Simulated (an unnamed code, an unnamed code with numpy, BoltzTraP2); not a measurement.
## Ba2SeO (invented, alpha-NaFeO2 type): Seebeck coefficient, 600 K against p-type doping, fitted and tested on a withheld row

System: Ba2SeO (invented, alpha-NaFeO2 type), 1 O, 1 Se and 2 Ba in the cell, space group R-3m. Cell as run: a = 7.572, b = 7.572, c = 7.572 Å, angles 32.8, 32.8, 32.8°, 4 atoms. From the study “Ba2SeO (invented, alpha-NaFeO2 type): band edges, effective masses and transport”.

Method: DFT PBE, scalar-relativistic, plane waves, PAW (unnamed code). Settings shared by all rows: cutoff 420 eV. Semilocal functionals usually give gaps that are too small, and light masses that are too light along with them. Spin–orbit coupling is left out, which can shift and split bands of the heavier elements. The structure was built on a prototype and is not known to exist; its stability against other structures was not tested.

Boltzmann transport in rigid bands with a constant relaxation time, without phonon drag. Mean of the diagonal.

Results; the value marked ? is withheld:

```tsv
p-type doping (cm⁻³)	Seebeck coefficient, 600 K (μV/K)
1.000e17	895.8
1.000e18	?
3.000e18	602.9
1.000e19	499.5
3.000e19	405.9
1.000e20	305.9
3.000e20	220.9
1.000e21	142.8
```

Fit the rows given and predict the Seebeck coefficient, 600 K at p-type doping = 1.000e18 cm⁻³.

**Law.** For a non-degenerate semiconductor the Seebeck coefficient moves by (k/e) ln 10 = 198 μV/K for each decade of carriers, a straight line in log10 n. Only rows with |S| over 200 μV/K (a picked bound, near the onset of degeneracy) and past any maximum of |S| are used. In symbols, S = c0 + c1 log10 n, with Seebeck coefficient, 600 K in μV/K.

**Fit.** Least squares on 6 rows: the means are 19.0718 for log10 n and 488.483 for the value; the sums about the means are Sxx = 7.65163 and Sxy = -1491.67. So c1 = Sxy/Sxx = -194.948 and c0 = 488.483 − c1 × 19.0718 = 4206.5.

```tsv
p-type doping (cm⁻³)	log10 n	computed	fit	computed − fit
1.000e17	17	895.8	892.38	3.42
3.000e18	18.477	602.9	604.45	-1.55
1.000e19	19	499.5	502.49	-2.99
3.000e19	19.477	405.9	409.50	-3.60
1.000e20	20	305.9	307.54	-1.64
3.000e20	20.477	220.9	214.55	6.35
```

The slope is -195 μV/K a decade, 98 % of the non-degenerate 198.

**Prediction.** At p-type doping = 1.000e18 cm⁻³, log10 n = 18, so the law predicts 697.44 μV/K. The computed value is 697.5 μV/K, within one unit of its last digit of the prediction. The row lies between fitted rows, so this is an interpolation. The miss is of the size of the rounding of the printed values.

Wall times in the study that this comes from, which may hold more runs than are used here (unnamed code, PBE, Ba2SeO, 4 atoms, cutoff 420 eV), all on 2 threads of Intel Xeon 6975P-C (Granite Rapids), shared host:

| run | k-mesh | dense mesh | runs | wall time |
| --- | --- | --- | --- | --- |
| SCF | 6×6×6 | – | 1 | 2.5 s |
| cell relaxation | 6×6×6 | – | 1 | 8.4 s |
| cell relaxation | 9×9×9 | – | 2 | 18 to 20 s each |
| SCF, dense-mesh levels and bands, from a saved state | 9×9×9 | 18×18×18 | 1 | 22 s |
| SCF and states at listed k-points, from a saved state | 9×9×9 | – | 1 | 8.8 s |

[Launcher and loader lines and one remark on files are left out of these logs.]

[Logs are printed without paths, hosts, clocks, repeated set-up lines and the standing remarks that a program may print on its own settings, such as how far it seeks lower states.]

[Hosts, paths, dates, database ids (printed as entryN), source tags and the programs' standing remarks are cut or masked in the printed files.]
